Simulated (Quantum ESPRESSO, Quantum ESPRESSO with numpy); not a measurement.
# Calculated records

```json
{"subject": "SiGe ([001] superlattice of 4 + 4 atomic layers, cell built by hand): band edges, effective masses and transport", "lattice_ang": [[3.9211, 0.0, 0.0], [0.0, 3.9186, 0.0], [0.0, 0.0, 11.0832]], "atoms": [["Si", 0.75, 0.0, 0.8197], ["Si", 0.75, 0.5, 0.9397], ["Si", 0.25, 0.5, 0.0603], ["Si", 0.25, 0.0, 0.1803], ["Ge", 0.75, 0.0, 0.305], ["Ge", 0.75, 0.5, 0.4352], ["Ge", 0.25, 0.5, 0.5648], ["Ge", 0.25, 0.0, 0.695]], "method": "DFT PBEsol, scalar-relativistic, plane waves, GBRV ultrasoft pseudopotentials", "program": "Quantum ESPRESSO 7.5 and Quantum ESPRESSO with numpy post-processing", "settings_of_one_run": "cutoff 45 Ry, 8×8×4 k-mesh, fixed occupations, SCF threshold 1.00e-11 Ry", "cost": "8 runs, 30 min in all on 4 MPI ranks of Arm Neoverse V1, shared host (the runs of this entry)", "notes": "The structure was built from a prototype and need not be the compound’s stable phase. Semilocal functionals usually give gaps that are too small, and light masses that are too light along with them. Spin–orbit coupling is left out, which can shift and split bands of the heavier elements. The cell was built by hand with ideal stacking and relaxed free-standing, without a substrate.", "results": {"gap": "0.257 eV, indirect", "valence_band_maximum": "Γ", "conduction_band_minimum": "Z", "electron_masses_m": "0.143, 0.272, 4.06", "hole_masses_along_100_from_the_top_branch_down_m": "2.11, 0.0626, 0.257", "hole_masses_along_001_from_the_top_branch_down_m": "0.238, 0.238, 0.0844", "seebeck_coefficient_at_300_k_n_type_1e19_cm_minus3_x_y_z": "-222, -223, -236 µV/K", "seebeck_coefficient_at_300_k_p_type_1e19_cm_minus3_x_y_z": "283, 254, 219 µV/K"}}
```

[Launcher and loader lines and one remark on files are left out of these logs.]

[Logs are printed without paths, hosts, clocks, repeated set-up lines and the standing remarks that a program may print on its own settings, such as how far it seeks lower states.]

[Hosts, paths, dates, database ids (printed as entryN), source tags and the programs' standing remarks are cut or masked in the printed files.]
